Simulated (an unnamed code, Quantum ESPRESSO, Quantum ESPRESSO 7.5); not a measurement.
# 1T-SrI2, 1 layer in an electric field

Aim: how 1T-SrI2, 1 layer screens a field along its normal, and what the field does to its bands.

Program: Quantum ESPRESSO 7.5. Level of theory: plane-wave DFT, PBE, GBRV ultrasoft pseudopotentials (geometry and cross-check by the unnamed code with PAW datasets; geometry under PBE). Results are calculated unless marked as measured.

### Step 1. Set-up

The cell holds 3 atoms: 2 I and 1 Sr. Cell: a = 4.522 Å, b = 4.522 Å, c = 20.912 Å, α = 90.0°, β = 90.0°, γ = 120.0°. It derives from SrI2. Vacuum lies along c.

This sheet is a model structure: its symmetry is held, and its stability is not tested here.

### Step 2. Relaxation with the unnamed code

A relaxation in the unnamed code fixes the structure of this slab for the runs on it.

File input.yaml:

```yaml
crystal:
  lattice:
    - [4.522365, 0.0, 0.0]
    - [-2.2611825, 3.9164829752, 0.0]
    - [0.0, 0.0, 20.9123622117]
  atoms:
    - { symbol: I, position: [0.6666666667, 0.3333333333, 0.4064581473] }
    - { symbol: Sr, position: [0.0, 0.0, 0.5] }
    - { symbol: I, position: [0.3333333333, 0.6666666667, 0.5935418527] }
kpoints:
  mp_grid: { grid: [6, 6, 1] }
hamiltonian:
  xc: pbe
scf:
  occupations: { method: fermi_dirac, width: 0.05 }
  convergence: { dr2_threshold: 1.0e-08 }
efield:
  axis: 3
  dipole_correction: true
  ramp_position: 0.97
  ramp_width: 0.04
relax:
  f_tol: 0.01
  cell: { fix: [c, alpha, beta] }
output:
  write_potential: true
  write_density: true
  volumetric_format: npy
```

The run is started by

```sh
$ dft run input.yaml --threads 4 --pin off --max-ram 8192MiB --backend cpu --events-out ev --progress --plain --runs-dir out
```

Numbers of over 12 decimals in the logs are rounded to 6 here.

Output:

```text
Warning: relax.cell: scf.convergence.dr2_threshold = 1e-8 eV is looser than the 3e-10 eV advised for a relaxation that steers and ends on the stress (1e-10 eV for each atom of the cell: 3). What an SCF threshold leaves in a stress goes as its square root, and in the free energy as the threshold itself, and one threshold admits the most on a small cell: [figures from the program's tests cut] Set scf.convergence.dr2_threshold to 3e-10 eV or tighter. The threshold is an SCF's pass mark: one that does not reach it within its budget of iterations ends unconverged, or closes short of it on a stop that the run arms, and scf.convergence.dr2_threshold's page says what that costs each kind of run
Engine: dft, aarch64-unknown-linux-gnu
Pseudopotentials: kind: paw
Pseudopotential: I, paw, valence charge 17, recommended cutoff 420 eV (normal), I.paw
Pseudopotential: Sr, paw, valence charge 10, recommended cutoff 420 eV (normal), Sr.paw
Functional definition: PBE
  parameter kappa = 0.804
  parameter beta = 0.066725
  exchange = pbe_x(kappa = kappa, mu = beta*pi^2/3)
  correlation = pbe_c(beta = beta)
Crystal: 3 atoms, lattice volume = 370.395 Å³
Basis set: ecut = 420 eV, 7215 PW (Γ), exchange–correlation on 64×64×288 points (8 copies of the dense FFT grid, shifted against one another)
Bands: 27, of which v1, the nominal top of the filled ones, is band 22 counted from 1 (21 counted from 0)
Symmetry: 6 space group operations
k-points: 7 of 36 (time reversal used)
Non-local potential: I, projectors of the file, l = 0: 2, l = 1: 2, l = 2: 2, l = 3: 2
Non-local potential: Sr, projectors of the file, l = 0: 3, l = 1: 2, l = 2: 2
PAW form: soft (Blöchl's): semilocal exchange-correlation on the pseudo side does not see the compensation charge
PAW one-centre angular grid: I, 590 points (default); XC on 64 Gauss nodes
PAW one-centre angular grid: Sr, 110 points (default); XC on 64 Gauss nodes
Initial density: superposition of atomic densities (neutral atoms: chi_scale 0, normalization atom), corrected by the library's trained network
Initial wavefunctions: pseudopotential atomic-orbital guess
Functional: x = pbe(κ = 0.804, μ = 0.219515), c = pbe(β = 0.066725)
SCF iter   1: F=—  HF=-18575.116629 eV  |F-HF|=—  |Δ(HF+E_count)|=         —  Δρ=4.94e-4  dr2=4.43e-3  ethr=1.77e-3  p=0.000 e·Å  D=2.18e-5 V/Å  ΔV_dip=-0.00 eV  dr2_dipole=4.97e-9  V_vac-E_F(+/−)=4.74/4.74 eV  ⟨swp⟩=15.9  Hψ=1430  notcnv=0
efield: sawtooth ramp at fractional position 0.9700 (set: `efield.ramp_position`, or a place that a band, a saddle search or an elastic batch's reference lends), width 0.0400; the density the first Hamiltonian is built on has a dipole p = 0.000 e·Å; the dipole correction subtracts the counter field D = 2.18e-5 V/Å, which shifts the + side's vacuum level by -0.00 eV against the − side's; the planar-averaged density in the ramp window peaks in size at 1.1e-5 e/Å³
preconditioner: auto → Resta (q_TF=auto, 1.913 Å⁻¹)  ε∞=1.7  [insulator: Δε(μ)=3.800 eV  Ē_g=9.052 eV  σ=0.050 eV  W_gap=1.00  n_scr=54 (ndim 8)  ℏωp=7.7 eV  f_vac=0.645  D(μ)=0.00/eV (n_scr^D=0)  ε∞_Penn≈1.7  vacuum switching on, ρ_ref=5.9e-3 e/Å³]
SCF iter   2: F=—  HF=-18575.121636 eV  |F-HF|=—  |Δ(HF+E_count)|=   5.01e-3  Δρ=4.71e-4  dr2=3.82e-3  ethr=1.01e-5  p=-0.000 e·Å  D=-1.15e-6 V/Å  ΔV_dip=0.00 eV  dr2_dipole=3.58e-9  V_vac-E_F(+/−)=4.81/4.81 eV  ⟨swp⟩=2.9  Hψ=464  notcnv=0  defer=7
SCF iter   3: F=—  HF=-18575.120959 eV  |F-HF|=—  |Δ(HF+E_count)|=   6.78e-4  Δρ=2.29e-4  dr2=6.22e-4  ethr=8.69e-6  p=0.000 e·Å  D=7.81e-6 V/Å  ΔV_dip=-0.00 eV  dr2_dipole=1.23e-10  V_vac-E_F(+/−)=4.79/4.79 eV  ⟨swp⟩=2.0  Hψ=217  notcnv=0  defer=7
SCF iter   4: F=—  HF=-18575.121114 eV  |F-HF|=—  |Δ(HF+E_count)|=   1.55e-4  Δρ=1.01e-4  dr2=6.62e-5  ethr=1.41e-6  p=0.000 e·Å  D=6.31e-6 V/Å  ΔV_dip=-0.00 eV  dr2_dipole=4.75e-12  V_vac-E_F(+/−)=4.79/4.79 eV  ⟨swp⟩=2.0  Hψ=232  notcnv=0  defer=7
SCF iter   5: F=—  HF=-18575.121244 eV  |F-HF|=—  |Δ(HF+E_count)|=   1.30e-4  Δρ=6.86e-5  dr2=9.99e-5  ethr=1.51e-7  p=0.000 e·Å  D=7.61e-6 V/Å  ΔV_dip=-0.00 eV  dr2_dipole=3.55e-10  V_vac-E_F(+/−)=4.79/4.79 eV  ⟨swp⟩=2.1  Hψ=256  notcnv=0  defer=7
SCF iter   6: F=—  HF=-18575.121223 eV  |F-HF|=—  |Δ(HF+E_count)|=   2.09e-5  Δρ=1.68e-5  dr2=5.57e-6  ethr=1.51e-7  p=0.000 e·Å  D=1.31e-6 V/Å  ΔV_dip=-0.00 eV  dr2_dipole=1.49e-10  V_vac-E_F(+/−)=4.80/4.80 eV  ⟨swp⟩=2.0  Hψ=223  notcnv=0  defer=7
SCF iter   7: F=—  HF=-18575.121347 eV  |F-HF|=—  |Δ(HF+E_count)|=   1.25e-4  Δρ=2.08e-6  dr2=2.06e-8  ethr=1.27e-8  p=0.000 e·Å  D=1.39e-5 V/Å  ΔV_dip=-0.00 eV  dr2_dipole=2.33e-9  V_vac-E_F(+/−)=4.80/4.80 eV  ⟨swp⟩=2.1  Hψ=232  notcnv=0  defer=7
SCF iter   8: F=—  HF=-18575.121348 eV  |F-HF|=—  |Δ(HF+E_count)|=   2.78e-8  Δρ=1.04e-6  dr2=1.53e-8  ethr=2.27e-11  p=-0.000 e·Å  D=-9.32e-6 V/Å  ΔV_dip=0.00 eV  dr2_dipole=4.36e-9  V_vac-E_F(+/−)=4.80/4.80 eV  ⟨swp⟩=10.7  Hψ=1374  notcnv=0
SCF iter   9: F=-18575.121348 eV  HF=-18575.121348 eV  |F-HF|=2.62e-10  |Δ(HF+E_count)|=   4.22e-9  Δρ=4.39e-7  dr2=9.55e-10  ethr=2.27e-11  p=0.000 e·Å  D=4.87e-6 V/Å  ΔV_dip=-0.00 eV  dr2_dipole=1.17e-11  V_vac-E_F(+/−)=4.80/4.80 eV  ⟨swp⟩=7.6  Hψ=1201  notcnv=0
SCF 1 converged in 9 iterations: F = -18575.121348 eV  dr2 = 9.55e-10
  greatest PAW one-centre occupation: 0.999 electrons in one spin orbital (limit 2), on the I atom at site 0 (counted from 0), in its partial waves of l = 2
relax step   1: F+E_penalty+E_count = -18575.12134752 eV  Δ(F+E_penalty+E_count) = +0.000e0 eV  max|allowed force component| = 1.425e-2 eV/Å  Δτ_max = 0.0000 Å  P = +0.427 GPa  Ω = 370.395 Å³  fix = [c, alpha, beta]  reactions: c -0.024 GPa  (9 SCF iters, accepted)
Crystal: 3 atoms, lattice volume = 388.573 Å³
Basis set: ecut = 420 eV, 7647 PW (Γ), exchange–correlation on 64×64×288 points (8 copies of the dense FFT grid, shifted against one another)
Initial density: handed on by an earlier stage of this run
Initial wavefunctions: those handed on with the density
iter 1 solved again at ethr=9.71e-6 eV; its pass at ethr=3.10e-3 eV (dr2=4.27e-3 eV) is discarded
SCF iter   1: F=—  HF=-18575.180185 eV  |F-HF|=—  |Δ(HF+E_count)|=         —  Δρ=1.06e-3  dr2=3.90e-3  ethr=9.71e-6  p=0.000 e·Å  D=3.64e-7 V/Å  ΔV_dip=-0.00 eV  dr2_dipole=4.53e-16  V_vac-E_F(+/−)=4.71/4.71 eV  ⟨swp⟩=4.7  Hψ=1529  notcnv=0
[...]
relax step   3: F+E_penalty+E_count = -18575.20416090 eV  Δ(F+E_penalty+E_count) = -2.391e-2 eV  max|allowed force component| = 1.999e-1 eV/Å  Δτ_max = 0.0166 Å  P = -0.206 GPa  Ω = 420.451 Å³  energy of the carried Pulay correction = -1.068e-3 eV  fix = [c, alpha, beta]  reactions: c -0.285 GPa  (7 SCF iters, accepted)
[...]
relax step   4: F+E_penalty+E_count = -18575.21515029 eV  Δ(F+E_penalty+E_count) = -1.099e-2 eV  max|allowed force component| = 7.965e-2 eV/Å  Δτ_max = 0.1309 Å  P = +0.043 GPa  Ω = 429.519 Å³  energy of the carried Pulay correction = -1.247e-3 eV  fix = [c, alpha, beta]  reactions: c +0.104 GPa  (7 SCF iters, accepted)
[...]
relax step   5: F+E_penalty+E_count = -18575.21904526 eV  Δ(F+E_penalty+E_count) = -3.895e-3 eV  max|allowed force component| = 3.947e-3 eV/Å  Δτ_max = 0.0469 Å  P = -0.001 GPa  Ω = 423.374 Å³  energy of the carried Pulay correction = -1.126e-3 eV  fix = [c, alpha, beta]  reactions: c +0.006 GPa  (6 SCF iters, accepted)
Basis set: ecut = 420 eV, 8145 PW (Γ), exchange–correlation on 72×72×288 points (8 copies of the dense FFT grid, shifted against one another)
Initial wavefunctions: pseudopotential atomic-orbital guess (no wavefunctions were taken with the density)
iter 1 solved again at ethr=5.02e-6 eV; its pass at ethr=3.10e-3 eV (dr2=2.21e-3 eV) is discarded
SCF iter   1: F=—  HF=-18575.168054 eV  |F-HF|=—  |Δ(HF+E_count)|=         —  Δρ=7.03e-4  dr2=1.10e-4  ethr=5.02e-6  p=-0.000 e·Å  D=-2.83e-6 V/Å  ΔV_dip=0.00 eV  dr2_dipole=1.69e-11  V_vac-E_F(+/−)=4.70/4.70 eV  ⟨swp⟩=3.1  Hψ=1883  notcnv=0
efield: sawtooth ramp at fractional position 0.9700 (set: `efield.ramp_position`, or a place that a band, a saddle search or an elastic batch's reference lends), width 0.0400; the density the first Hamiltonian is built on has a dipole p = -0.000 e·Å; the dipole correction subtracts the counter field D = -2.83e-6 V/Å, which shifts the + side's vacuum level by +0.00 eV against the − side's; the planar-averaged density in the ramp window peaks in size at 8.6e-6 e/Å³
preconditioner: auto → Resta (q_TF=auto, 1.871 Å⁻¹)  ε∞=1.7  [insulator: Δε(μ)=4.350 eV  Ē_g=8.892 eV  σ=0.050 eV  W_gap=1.00  n_scr=54 (ndim 8)  ℏωp=7.2 eV  f_vac=0.664  D(μ)=0.00/eV (n_scr^D=0)  ε∞_Penn≈1.7  vacuum switching on, ρ_ref=5.7e-3 e/Å³]
SCF iter   2: F=—  HF=-18575.202404 eV  |F-HF|=—  |Δ(HF+E_count)|=   3.44e-2  Δρ=3.52e-4  dr2=2.75e-5  ethr=2.50e-7  p=-0.000 e·Å  D=-4.05e-6 V/Å  ΔV_dip=0.00 eV  dr2_dipole=7.97e-12  V_vac-E_F(+/−)=4.71/4.71 eV  ⟨swp⟩=3.1  Hψ=330  notcnv=0
SCF iter   3: F=—  HF=-18575.214356 eV  |F-HF|=—  |Δ(HF+E_count)|=   1.20e-2  Δρ=1.81e-4  dr2=8.21e-6  ethr=6.24e-8  p=-0.000 e·Å  D=-3.24e-6 V/Å  ΔV_dip=0.00 eV  dr2_dipole=4.27e-13  V_vac-E_F(+/−)=4.70/4.70 eV  ⟨swp⟩=3.1  Hψ=306  notcnv=0
SCF iter   4: F=—  HF=-18575.219840 eV  |F-HF|=—  |Δ(HF+E_count)|=   5.48e-3  Δρ=3.52e-5  dr2=1.39e-6  ethr=1.87e-8  p=-0.000 e·Å  D=-3.94e-6 V/Å  ΔV_dip=0.00 eV  dr2_dipole=7.69e-12  V_vac-E_F(+/−)=4.70/4.70 eV  ⟨swp⟩=3.4  Hψ=350  notcnv=0
SCF iter   5: F=—  HF=-18575.220120 eV  |F-HF|=—  |Δ(HF+E_count)|=   2.80e-4  Δρ=4.18e-6  dr2=6.05e-8  ethr=3.16e-9  p=-0.000 e·Å  D=-2.80e-6 V/Å  ΔV_dip=0.00 eV  dr2_dipole=6.68e-12  V_vac-E_F(+/−)=4.70/4.70 eV  ⟨swp⟩=3.3  Hψ=385  notcnv=0
SCF iter   6: F=-18575.220126 eV  HF=-18575.220126 eV  |F-HF|=1.91e-7  |Δ(HF+E_count)|=   5.10e-6  Δρ=7.42e-7  dr2=5.02e-9  ethr=2.27e-11  p=-0.000 e·Å  D=-3.89e-6 V/Å  ΔV_dip=0.00 eV  dr2_dipole=7.21e-12  V_vac-E_F(+/−)=4.70/4.70 eV  ⟨swp⟩=16.1  Hψ=1575  notcnv=0
SCF 6 converged in 6 iterations: F = -18575.220126 eV  dr2 = 5.02e-9
relax step   6: F+E_penalty+E_count = -18575.22012572 eV  Δ(F+E_penalty+E_count) = -1.080e-3 eV  max|allowed force component| = 3.878e-3 eV/Å  Δτ_max = 0.0000 Å  P = +0.001 GPa  Ω = 423.374 Å³  fix = [c, alpha, beta]  reactions: c +0.005 GPa  stress off target by 1.31e-3 GPa on what of the cell is left free  SCF on the basis re-selected at this cell (its energy is not comparable with the rows above)  (6 SCF iters)
basis re-selected at this cell: Δ(F+E_penalty+E_count) = -1.080e-3 eV, ΔP = +0.002 GPa vs the last step (what re-selecting the basis moved, of the pressure what is left beyond the Pulay correction that the steps carried, after the strain that the cell walked since its last selection, with what the two solves' SCF thresholds leave and, on support functions, any second-order correction that the steps lacked; it is no measure of the basis error at this ecutwfc). The dense FFT grid was sized anew with the basis: this SCF ran on 36×36×144 points, the steps before it on 32×32×144, so part of this shift can come from that change (see relax.cell in the input reference). [rest of the remark cut]
WARN: The output density's exchange-correlation potential varies sharply where the density is thin. Do not read a vacuum level from v_tot or v_xc, or from such a field of the output density. On a cell that repeats whose density bears no net charge and no dipole along the vacuum's axis use v_es (v_loc + v_h of the components); under efield.dipole_correction with no amplitude use v_es + v_field, which holds any externa [...]
SCF converged after 6 iterations
Free energy (F): -18575.220126 eV
Harris-Foulkes:  -18575.220126 eV  (|F-HF|=1.91e-7)
Internal energy: -18575.220126 eV  (E = F + TS)
E sigma→0 (E₀):  -18575.220126 eV
Fermi energy:    -1.395673 eV
Dipole field:    D = -0.000001 V/Å  (p = -0.000003 e·Å, saw-weighted, corrected)
Work function:   Φ+ = 4.6987 eV   Φ− = 4.6987 eV
Levels:          The Fermi level and band energies are counted from a zero that moves with the ramp; work functions are not
--- Per-component energies (eV) ---
  E_band       = -1228.123152
  E_kinetic    = 621.182097
  E_local      = -20975.865717  (includes V_loc(G=0)·N_el)
  E_nonlocal   = 21.379652
  E_hartree    = 10199.986943
  E_xc         = -428.951853
  E_vxc        = -418.487674  (∫ρ·V_xc dr)
  E_paw        = -12328.583161  (= ΣΔE_a)
  E_vpaw       = -876.302397  (= ΣTr[D̂ρ^β])
  E_aug_tail   = -0.000012  (compensation charges beyond the density's cutoff)
  E_efield     = 0.000000  (sawtooth field / dipole correction)
  E_vefield    = 0.000013  (∫n·V_field dr)
  E_ewald      = 4315.631925
  E_smearing   = -0.000000  (= −TS)
  E_closure    = -0.000000  (closes the sum)
  Σ components = -18575.220126   (vs F -18575.220126, Δ=0.00e0)
--- Forces (eV/Å), atoms counted from 1 ---
  atom   1  I      0.00000000     0.00000000    -0.00387861
  atom   2  Sr     0.00000000    -0.00000000     0.00000173
  atom   3  I      0.00000000    -0.00000000     0.00387607
  max |Σ_I F_I| component: 8.14e-7 eV/Å
--- Stress (GPa, compression-positive) ---
       -0.001309      -0.000000       0.000000
        0.000000      -0.001309      -0.000000
        0.000000       0.000000       0.005253
  P = ⅓ Tr σ = 0.0009 GPa (0.009 kbar)
--- Band table (eV; the first three rows and the last of 7) ---
  k-point 0: bands = [... 18 lower, -4.2270, -3.7019, -3.5971, -3.5971, 0.9395, 1.5669, 1.5669, 2.0012, ... 1 higher]
  k-point 1: bands = [... 18 lower, -4.2148, -3.9730, -3.7091, -3.6095, 1.1975, 1.6900, 1.8599, 2.0269, ... 1 higher]
  k-point 2: bands = [... 18 lower, -4.2348, -4.1825, -3.9217, -3.7337, 0.8915, 2.2186, 2.4838, 2.4906, ... 1 higher]
  k-point 6: bands = [... 18 lower, -4.6846, -4.1707, -4.0301, -4.0301, 1.8247, 2.0196, 2.0196, 3.2451, ... 1 higher]
--- Relaxed structure (5 steps of the walk, 5 accepted, 1 SCFs on fresh bases) ---
  F+E_penalty+E_count = -18575.22012572 eV   max|allowed force component| = 3.878e-3 eV/Å   (the final SCF, on the basis selected at the relaxed cell)
  cell:  # Å, volume = 423.3741 Å³
    - [4.834987, 0, 0]
    - [-2.417493, 4.187221, 0]
    - [0, 0, 20.9123622117]
  atoms:
    - { symbol: I, position: [0.666667, 0.333333, 0.414486] }
    - { symbol: Sr, position: [0, 0, 0.500000] }
    - { symbol: I, position: [0.333333, 0.666667, 0.585514] }
```

Wall time 11 s (4 threads of Arm Neoverse V2, shared host); peak memory 0.68 GiB.

Relaxation path:

```tsv
step	energy less that of the first step (eV)	largest force component (eV/Å)	pressure (GPa)	volume (Å³)
1	0.0000	0.0142	0.43	370.39
2	-0.0589	0.0254	0.29	388.57
3	-0.0828	0.1999	-0.21	420.45
4	-0.0938	0.0797	0.04	429.52
5	-0.0977	0.0039	0.00	423.37
6*	-0.0988	0.0039	0.00	423.37
```

Relaxation steps marked * repeat the geometry before them on a plane-wave basis chosen anew for their cell, so energy and pressure can jump there.

```tsv
cell as run	before	after	change
a (Å)	4.522	4.835	+6.9 %
b (Å)	4.522	4.835	+6.9 %
```

The atoms that moved most (Å, along periodic axes as changes of fractional coordinates times the final cell, across vacuum about the mean position):

```tsv
atom	dx	dy	dz	length
I3	0.000	0.000	-0.168	0.168
I1	0.000	0.000	0.168	0.168
```

The relaxed structure:

```cif
data_structure
_symmetry_space_group_name_H-M 'P 1'
_symmetry_Int_Tables_number 1
_cell_length_a 4.8350
_cell_length_b 4.8350
_cell_length_c 20.9124
_cell_angle_alpha 90.000
_cell_angle_beta 90.000
_cell_angle_gamma 120.000
_cell_volume 423.37
loop_
_atom_site_label
_atom_site_type_symbol
_atom_site_fract_x
_atom_site_fract_y
_atom_site_fract_z
_atom_site_occupancy
I1 I 0.66667 0.33333 0.41449 1
Sr2 Sr 0.00000 0.00000 0.50000 1
I3 I 0.33333 0.66667 0.58551 1
```

Read from the output:

```
free energy                                                      : -18575.2201 eV
Fermi energy                                                     : -1.396 eV
gap by band count                                                : 4.351 eV
symmetry operations                                              : 6
dipole along the normal                                          : -3.30e-6 e·Å
vacuum level at the upper face over a Fermi level inside the gap : 4.699 eV
vacuum level at the lower face over a Fermi level inside the gap : 4.699 eV
```

[end of part 1 of 6]

[Logs are printed without paths, hosts, clocks, repeated set-up lines and the standing remarks that a program may print on its own settings, such as how far it seeks lower states.]

[Hosts, paths, dates, database ids (printed as entryN), source tags and the programs' standing remarks are cut or masked in the printed files.]

[Maps of the electrostatic potential energy from the unnamed code leave out the sawtooth potential of an applied field or a dipole correction, so their vacuum need not be flat; planar profiles and work functions include it.]
